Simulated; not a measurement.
# Sc2CCl2 MXene monolayer in a perpendicular field, part 2 of 2

Wanted: the out-of-plane response of the Sc2CCl2 MXene monolayer. A positive field points along +c.

Plane-wave DFT, PBE-D3(BJ), built-in PAW (set soft_1); PAW set soft_1.

So far. Step 2 (Relaxation): The lattice constant a goes from 3.226 to 3.413 Å.

**3. Single point, field 0**

A sawtooth potential applies the field, turning back in the middle of the vacuum. With the dipole correction the typed value is the field outside the slab. The induced dipole is small, so the SCF threshold is tight.

The cell differs from the one that the last finished run ended in (c 43.029 → 23.793 Å).

The input, input.yaml:

```yaml
crystal:
  lattice:
    - [3.4131980301, 0.0, 0.0]
    - [-1.706599015, 2.9559162022, 0.0]
    - [0.0, 0.0, 23.7927992682]
  atoms:
    - { symbol: Cl, position: [0.3333333333, 0.6666666667, 0.3782657055] }
    - { symbol: Sc, position: [0.6666666667, 0.3333333333, 0.4484653562] }
    - { symbol: C, position: [0.0, 0.0, 0.5] }
    - { symbol: Sc, position: [0.3333333333, 0.6666666667, 0.5515346438] }
    - { symbol: Cl, position: [0.6666666667, 0.3333333333, 0.6217342945] }
kpoints:
  mp_grid: { grid: [18, 18, 1] }
  band_path:
    path: [[0, 0, 0], [0.5, 0, 0], [0.33333333, 0.33333333, 0], [0, 0, 0]]
    npoints: 16
hamiltonian:
  xc: pbe
  dispersion: d3bj
  pseudopotentials: { kind: paw, paw: { folder: soft_1 } }
scf:
  occupations: { method: fermi_dirac, width: 0.02585 }
  convergence: { dr2_threshold: 1.0e-10 }
efield:
  axis: 3
  dipole_correction: true
  ramp_position: 0.97
  ramp_width: 0.06
  amplitude: 0
output:
  dos: { projected: true, e_range: [-6, 5] }
  write_potential: true
  write_density: true
  volumetric_format: npy
  elf: true
```

The run is started by

```sh
$ dft run input.yaml --threads 2 --pin off --max-ram 3072MiB --backend cpu --events-out ev --progress --plain --runs-dir out
```

Numbers of over 12 decimals in the logs are rounded to 6 here.

Output:

```text
[...]
Crystal: 5 atoms, lattice volume = 240.049 Å³
Basis set: ecut = 420 eV, 4687 PW (Γ)
Bands: 25, of which v1, the nominal top of the filled ones, is band 20 counted from 1 (19 counted from 0)
Symmetry: 6 space group operations
k-points: 37 of 324 (time reversal used)
[...]
SCF iter   1: F=—  HF=-6694.978058 eV  |F-HF|=—  |Δ(HF+E_count)|=         —  Δρ=6.08e-2  dr2=1.97e1  ethr=3.10e-3  p=0.000 e·Å  D=1.28e-13 V/Å  ΔV_dip=-0.00 eV  dr2_dipole=2.30e-8  V_vac-E_F(+/−)=8.65/8.65 eV  ⟨swp⟩=8.1  Hψ=4965  notcnv=0
efield: sawtooth ramp at fractional position 0.9700 (set: `efield.ramp_position`, or a place that a band, a saddle search or an elastic batch's reference lends), width 0.0600; the density the first Hamiltonian is built on has a dipole p = 0.000 e·Å; the dipole correction subtracts the counter field D = 1.28e-13 V/Å, which shifts the + side's vacuum level by -0.00 eV against the − side's; the planar-averaged density in the ramp window peaks in size at 3.9e-7 e/Å³
[...]
SCF iter   2: F=—  HF=-6696.784359 eV  |F-HF|=—  |Δ(HF+E_count)|=    1.81e0  Δρ=7.84e-2  dr2=3.58e1  ethr=3.10e-3  p=0.000 e·Å  D=9.31e-5 V/Å  ΔV_dip=-0.00 eV  dr2_dipole=1.70e-6  V_vac-E_F(+/−)=1.45/1.45 eV  ⟨swp⟩=6.8  Hψ=3149  notcnv=0  defer=37
[...]
SCF iter  15: F=-6690.613555 eV  HF=-6690.613555 eV  |F-HF|=4.55e-12  |Δ(HF+E_count)|=  1.00e-11  Δρ=7.89e-8  dr2=1.24e-11  ethr=1.00e-12  p=-0.000 e·Å  D=-6.75e-8 V/Å  ΔV_dip=0.00 eV  dr2_dipole=9.81e-17  V_vac-E_F(+/−)=5.52/5.52 eV  ⟨swp⟩=2.4  Hψ=1793  notcnv=0
SCF 1 converged in 15 iterations: F = -6690.613555 eV  dr2 = 1.24e-11
[...]
NSCF: frozen V_eff on 49 k-points
efield: sawtooth ramp at fractional position 0.9700 (kept from the solve that this one continues, or follows in the run), width 0.0600; the density the first Hamiltonian is built on has a dipole p = -0.000 e·Å; the dipole correction subtracts the counter field D = -6.75e-8 V/Å, which shifts the + side's vacuum level by +0.00 eV against the − side's; the planar-averaged density in the ramp window peaks in size at 4.2e-7 e/Å³
WARN: The output density's exchange-correlation potential varies sharply where the density is thin. Do not read a vacuum level from v_tot or v_xc, or from such a field of the output density. On a cell that repeats whose density bears no net charge and no dipole along the vacuum's axis use v_es (v_loc + v_h of the components); under efield.dipole_correction with no amplitude use v_es + v_field, which holds any externa [...]
SCF converged after 15 iterations
Free energy (F): -6690.613555 eV
[...]
Internal energy: -6690.613555 eV  (E = F + TS)
E sigma→0 (E₀):  -6690.613555 eV
Fermi energy:    -0.536347 eV
Dipole field:    D = -0.000000 V/Å  (p = -0.000000 e·Å, saw-weighted, corrected)
Work function:   Φ+ = 5.5170 eV   Φ− = 5.5170 eV
Levels:          The Fermi level and band energies are counted from a zero that moves with the ramp; work functions are not
[...]
--- Band table (eV; the first three rows and the last of 37) ---
  k-point 0: bands = [... 16 lower, -3.1978, -1.9102, -0.9691, -0.9691, 1.5488, 1.5488, 1.7987, 2.9312, ... 1 higher]
  k-point 1: bands = [... 16 lower, -3.2164, -1.8867, -1.0812, -0.9970, 1.4929, 1.6012, 1.8269, 2.8854, ... 1 higher]
  k-point 2: bands = [... 16 lower, -3.2698, -1.8441, -1.3510, -1.0655, 1.3118, 1.7469, 1.9237, 2.8214, ... 1 higher]
  k-point 36: bands = [... 16 lower, -4.4274, -2.4739, -2.4739, -1.5389, 2.0409, 2.3638, 2.3638, 3.3802, ... 1 higher]
```

Wall time 13 s (2 threads of Intel Xeon Platinum 8559C (Emerald Rapids), shared host); peak memory 0.63 GiB; 26 s of CPU time.

In the SCF lines HF is the Harris–Foulkes energy and dr2 the Hartree energy of the density residual, in eV; the loop may stop once dr2 is under the threshold and the program's other checks hold. Hψ counts applications of the Hamiltonian.

Numbers from this step:

```
dipole along the normal            : -7.34e-8 e·Å
gap along the path                 : 0.8647 eV
smallest direct gap along the path : 1.151 eV
ionisation energy, upper face      : 5.950 eV
electron affinity, upper face      : 5.085 eV
gap, the smaller of path and mesh  : 0.8647 eV
```

Running mean over a fixed 2.5 Å (it still follows the layers) of the planar mean; the ramp of the sawtooth is left out. Table of electron's electrostatic potential energy less the Fermi level by z:

z (Å), electron's electrostatic potential energy less the Fermi level (eV) and a bar from the least value:
```
        3       5.52 ##############################
        4       5.52 ##############################
        5       5.52 ##############################
        6       5.50 ##############################
        7       5.09 #############################
        8       1.29 ####################
        9      -2.71 ##########
       10      -6.67 #
       11      -6.63 #
       12      -6.90 
       13      -6.52 #
       14      -6.45 #
       15      -1.75 ############
       16       2.25 ######################
       17       5.31 #############################
       18       5.51 ##############################
       19       5.52 ##############################
       20       5.52 ##############################
```

The density of states has structure finer than the step of the table below, so its rows give means over 0.25 eV, whole bins alone (the curve runs from -6 to 2.41 eV). Peaks (eV: height): -4.950: 6.93, -4.460: 6.62, -4.130: 14.7, -3.960: 11.2, -1.290: 9.01, -1.230: 15.4, -1.120: 9.83.

The density of states by energy, zero at the Fermi level of the run, which the smearing sets inside the gap; means over each step:

```csv
energy (eV),density of states (states/eV a cell)
-5.75,0
-5.50,0.408
-5.25,2.37
-5.00,5.04
-4.75,3.22
-4.50,3.29
-4.25,7.00
-4.00,8.75
-3.75,2.90
-3.50,3.38
-3.25,5.33
-3.00,4.16
-2.75,1.42
-2.50,0
-2.25,1.50
-2.00,2.99
-1.75,1.73
-1.50,1.77
-1.25,6.70
-1.00,4.73
-0.75,3.21
-0.50,0.913
-0.25,0
0.00,0
0.25,0
0.50,0.533
0.75,0.907
1.00,1.06
1.25,1.23
1.50,1.66
1.75,1.41
2.00,0.830
2.25,2.36
```

Projected DOS per atom over height of the atomic layer and energy from the Fermi level. Layers: Cl Sc C Sc Cl from below.

Values in states/eV, 22 rows by 5 columns, each cell a mean:
```
0.06 1.02 0.05 1.02 0.06
0.03 0.47 0.05 0.47 0.03
0.05 0.69 0.08 0.69 0.05
0.03 0.49 0.05 0.49 0.03
0.02 0.41 0.03 0.41 0.02
0.00 0.06 0.00 0.06 0.00
0.00 0.00 0.00 0.00 0.00
0.04 0.10 0.29 0.10 0.04
0.09 0.60 1.68 0.60 0.09
0.31 1.23 3.60 1.23 0.31
0.07 0.33 0.96 0.33 0.07
0.21 0.41 1.41 0.41 0.21
0.07 0.10 0.37 0.10 0.07
0.67 0.09 0.02 0.09 0.67
2.12 0.25 0.05 0.25 2.12
1.54 0.16 0.05 0.16 1.54
2.70 0.33 0.14 0.33 2.70
2.76 0.43 0.30 0.43 2.76
1.27 0.21 0.11 0.21 1.27
1.82 0.30 0.09 0.30 1.82
0.36 0.07 0.03 0.07 0.36
0.00 0.00 0.00 0.00 0.00
```
Columns: height of the atomic layer (Å) from 9 to 14.8 (not evenly spaced); rows upwards: energy from the Fermi level (eV) from -5.96 to 2.41.

The electronic bands at the labelled points (eV, zero at the Fermi level of the run, which the smearing sets inside the gap):

```csv
point,band 17,band 18,band 19,band 20,band 21,band 22,band 23,band 24
Γ,-2.66,-1.37,-0.43,-0.43,2.09,2.09,2.34,3.47
halfway,-2.96,-1.54,-1.24,-0.69,1.14,2.86,2.90,3.48
M,-3.23,-2.26,-1.13,-0.72,0.43,3.45,3.86,4.09
halfway,-3.75,-2.18,-1.35,-1.07,1.35,3.35,3.62,3.70
K,-3.89,-1.94,-1.94,-1.00,2.58,2.90,2.90,3.92
halfway,-3.21,-1.64,-1.25,-0.98,1.67,2.08,3.37,3.64
Γ,-2.66,-1.37,-0.43,-0.43,2.09,2.09,2.34,3.47
```

Valence density in the ca plane at fractional y = 0.333, with atoms of Sc and Cl within 0.2 Å of it. It is the smooth field of the valence electrons, not physical close to the nuclei.

Ten steps, logarithmic in the rise over the least value, from '0' (0.0 e/Å³) to '9' (8.2 e/Å³), each cell a mean:
```
00000000000000000012222454322221234554210000
00000000000000000001124788522111246666420000
00000000000000000000125999731111256556420000
00000000000000000001125899631111246666420000
00000000000000000011223676422211235665310000
00000000000000000122322233333222223443100000
00000000000000000133432222333333211211000000
00000000000000000134432212333333211111000000
00000000000000000123332222333332222222100000
```
Columns run along c (16.0 Å, from fractional 0.08 to 0.75 of the cell), rows up along a (3.4 Å). Atoms in or near the plane, at fractional coordinates: Sc at (0.45, 0.67), Cl at (0.62, 0.67).

ELF in the ca plane at fractional y = 0.333, with atoms of Sc and Cl within 0.2 Å of it. It is the smooth field of the valence electrons, not physical close to the nuclei.

Ten even steps from '0' (0.00) to '9' (0.89), each cell a mean:
```
00000000000000001245531343135310159999852100
00000000000000000001103767512211489889974200
00000000000000000000005514610111598349985200
00000000000000000000005645611111588669985200
00000000000000000123312676313310279999974100
00000000000000002467751111256410037888631000
00000000000000013689984113787411001332100000
00000000000000014789985115787421000100000000
00000000000000013578873002577410014665310000
```
Columns run along c (16.0 Å, from fractional 0.08 to 0.75 of the cell), rows up along a (3.4 Å). Atoms in or near the plane, at fractional coordinates: Sc at (0.45, 0.67), Cl at (0.62, 0.67).

Electrostatic potential energy in the ca plane at fractional y = 0.333, with atoms of Sc and Cl within 0.2 Å of it. With pseudopotentials it is smooth inside the atoms' cores, unlike the true potential.

Values in eV, 5 rows by 16 columns, each cell a mean:
```
  5   5   5   5   5   5   4   0 -19 -17   0  -1 -12 -16   4   5
  5   5   5   5   5   5   4  -1 -34 -32   0   1 -28 -35   3   5
  5   5   5   5   5   5   4   0 -21 -19   0  -1 -14 -18   4   5
  5   5   5   5   5   5   3  -1  -1   0  -1  -6  -1   3   5   5
  5   5   5   5   5   5   3  -1  -1   0  -1  -7  -1   3   5   5
```
Columns run along c (16.0 Å, from fractional 0.08 to 0.75 of the cell; values clipped at the 3rd and 97th percentile), rows up along a (3.4 Å). Atoms in or near the plane, at fractional coordinates: Sc at (0.45, 0.67), Cl at (0.62, 0.67).

The gap is 0.86 eV, with the valence edge 5.95 eV and the conduction edge 5.09 eV under the upper vacuum level.

**4. Atoms held, field 0.1 V/Å**

input.yaml, as its differences from that of step 3:

```diff
@@ -26,7 +26,6 @@
   dipole_correction: true
-  ramp_position: 0.97
-  ramp_width: 0.06
-  amplitude: 0
+  ramp_position: 0.9462
+  ramp_width: 0.1076
+  amplitude: 0.1
 output:
-  dos: { projected: true, e_range: [-6, 5] }
   write_potential: true
@@ -34,2 +33 @@
   volumetric_format: npy
-  elf: true
```

Output:

```text
[...]
Crystal: 5 atoms, lattice volume = 240.049 Å³
Basis set: ecut = 420 eV, 4687 PW (Γ)
Bands: 25, of which v1, the nominal top of the filled ones, is band 20 counted from 1 (19 counted from 0)
Symmetry: 6 space group operations
k-points: 37 of 324 (time reversal used)
[...]
k-point 0: bands = [... 16 lower, -3.1930, -1.9104, -0.9692, -0.9692, 1.5485, 1.5485, 1.7984, 2.9309, ... 1 higher]
  k-point 1: bands = [... 16 lower, -3.2113, -1.8869, -1.0814, -0.9972, 1.4926, 1.6010, 1.8266, 2.8850, ... 1 higher]
  k-point 2: bands = [... 16 lower, -3.2635, -1.8442, -1.3512, -1.0657, 1.3116, 1.7466, 1.9233, 2.8207, ... 1 higher]
  k-point 36: bands = [... 16 lower, -4.3910, -2.4749, -2.4734, -1.5392, 2.0406, 2.3618, 2.3651, 3.3800, ... 1 higher]
[key lines of the parts left out:]
SCF converged after 14 iterations
Free energy (F): -6690.615468 eV
Fermi energy:    -0.536545 eV
Dipole field:    D = 0.028837 V/Å  (p = 0.038255 e·Å, saw-weighted, corrected)
```

The job ended after 13 s (2 threads; peak memory 0.59 GiB).

The dipole is 0.0383 e·Å, and the gap 0.865 eV.

**5. Atoms held, field -0.1 V/Å**

input.yaml, as its differences from that of step 4:

```diff
@@ -28,3 +28,3 @@
   ramp_width: 0.1076
-  amplitude: 0.1
+  amplitude: -0.1
 output:
```

Output:

```text
[...]
Crystal: 5 atoms, lattice volume = 240.049 Å³
Basis set: ecut = 420 eV, 4687 PW (Γ)
Bands: 25, of which v1, the nominal top of the filled ones, is band 20 counted from 1 (19 counted from 0)
Symmetry: 6 space group operations
k-points: 37 of 324 (time reversal used)
[...]
k-point 0: bands = [... 16 lower, -3.1930, -1.9104, -0.9692, -0.9692, 1.5485, 1.5485, 1.7984, 2.9309, ... 1 higher]
  k-point 1: bands = [... 16 lower, -3.2113, -1.8869, -1.0814, -0.9972, 1.4926, 1.6010, 1.8266, 2.8850, ... 1 higher]
  k-point 2: bands = [... 16 lower, -3.2635, -1.8442, -1.3512, -1.0657, 1.3116, 1.7466, 1.9233, 2.8207, ... 1 higher]
  k-point 36: bands = [... 16 lower, -4.3910, -2.4749, -2.4734, -1.5392, 2.0406, 2.3618, 2.3651, 3.3800, ... 1 higher]
[key lines of the parts left out:]
SCF converged after 15 iterations
Free energy (F): -6690.615468 eV
Fermi energy:    -0.536550 eV
Dipole field:    D = -0.028843 V/Å  (p = -0.038263 e·Å, saw-weighted, corrected)
```

The job ended after 13 s (2 threads; peak memory 0.58 GiB; 25 s of CPU time).

The dipole is -0.0383 e·Å, and the gap 0.865 eV.

**6. Response, atoms held**

This step: plane-wave DFT, PBE-D3(BJ), built-in PAW (set soft_1); response to a field along the normal, atoms held; PAW set soft_1.

The dipoles give the slope, and the difference of two potentials shows where the field is screened.

Numbers from this step:

- equivalent conductor thickness p/(ε₀AE): 6.862 Å
- distance between the outer atoms: 5.793 Å

The dipole of the cell by applied field:

```csv
applied field (V/Å),dipole of the cell (e·Å)
-0.1000,-0.0383
0.0000,-7.3e-8
0.1000,0.0383
```

Local field over the applied field, running mean. From the potentials at -0.1 and 0.1 V/Å; running mean over 2.5 Å. The local field over applied field by z:

z (Å), local field over applied field and a bar:
```
        5      0.999 ##############################
        6      0.985 ##############################
        7      0.872 ##########################
        8      0.562 ################
        9      0.271 #######
       10      0.151 ###
       11      0.108 ##
       12      0.058 
       13      0.118 ##
       14      0.165 ###
       15      0.316 ########
       16      0.633 ##################
       17      0.913 ###########################
       18      0.991 ##############################
       19      0.999 ##############################
```

Electrons, planar mean, per unit field. Induced electron density against z:

z (Å), induced electron density (e/Å³ per V/Å) and a bar from the least value:
```
      4.5    0.00000 ###############
      5.0    0.00000 ###############
      5.5    0.00002 ###############
      6.0    0.00006 ###############
      6.5    0.00021 ################
      7.0    0.00064 ##################
      7.5    0.00180 #######################
      8.0    0.00356 ##############################
      8.5    0.00283 ###########################
      9.0    0.00086 ###################
      9.5   -0.00062 #############
     10.0   -0.00120 ##########
     10.5    0.00140 #####################
     11.0    0.00109 ####################
     11.5    0.00018 ################
     12.0    0.00009 ################
     12.5   -0.00066 ############
     13.0   -0.00159 #########
     13.5   -0.00027 ##############
     14.0    0.00150 #####################
     14.5   -0.00016 ###############
     15.0   -0.00144 #########
     15.5   -0.00365 
     16.0   -0.00287 ###
     16.5   -0.00120 ##########
     17.0   -0.00041 #############
     17.5   -0.00013 ###############
     18.0   -0.00004 ###############
     18.5   -0.00001 ###############
     19.0    0.00000 ###############
     19.5    0.00000 ###############
```

The smaller of the gaps on the path and on the k-mesh, counted as 0 under 0.03 eV. The gap stays at 0.865 eV for applied field from -0.1 to 0.1 V/Å.

By hand: between -0.1 and 0.1 V/Å the dipole changes by 0.07652 e·Å, a slope of 0.3826 e·Å²/V. A perfect conductor of thickness t has p = ε₀AEt, so t = 180.95 × 0.3826 / 10.089 = 6.86 Å (e/ε₀ = 180.95 V·Å, A in Å²).

The induced dipole is that of a conductor 6.86 Å thick.

**7. Results**

```
gap without field                          : 0.865 eV
ionisation energy, upper face              : 5.95 eV
electron affinity, upper face              : 5.09 eV
equivalent conductor thickness, atoms held : 6.86 Å
```

What this shows: The induced dipole equals that of a perfect conductor 6.86 Å thick, while the outer atoms lie 5.79 Å apart; an out-of-plane ε follows only once a thickness t is chosen, by 1 − 1/ε = 6.86 Å / t. The gap stays within 0.01 eV of 0.86 eV over the fields run, up to 0.1 V/Å in size. Semilocal functionals give gaps that are too small, and excitons are not included. The MXene's terminations sit over the metal atoms of its far layer; the site over carbon or nitrogen, which some compounds prefer, was not run.

[Logs are printed without paths, hosts, clocks, repeated set-up lines and the standing remarks that a program may print on its own settings, such as how far it seeks lower states.]

[Hosts, paths, dates, database ids (printed as entryN), source tags and the programs' standing remarks are cut or masked in the printed files.]

[Maps of the electrostatic potential energy from the program leave out the sawtooth potential of an applied field or a dipole correction, so their vacuum need not be flat; planar profiles and work functions include it.]
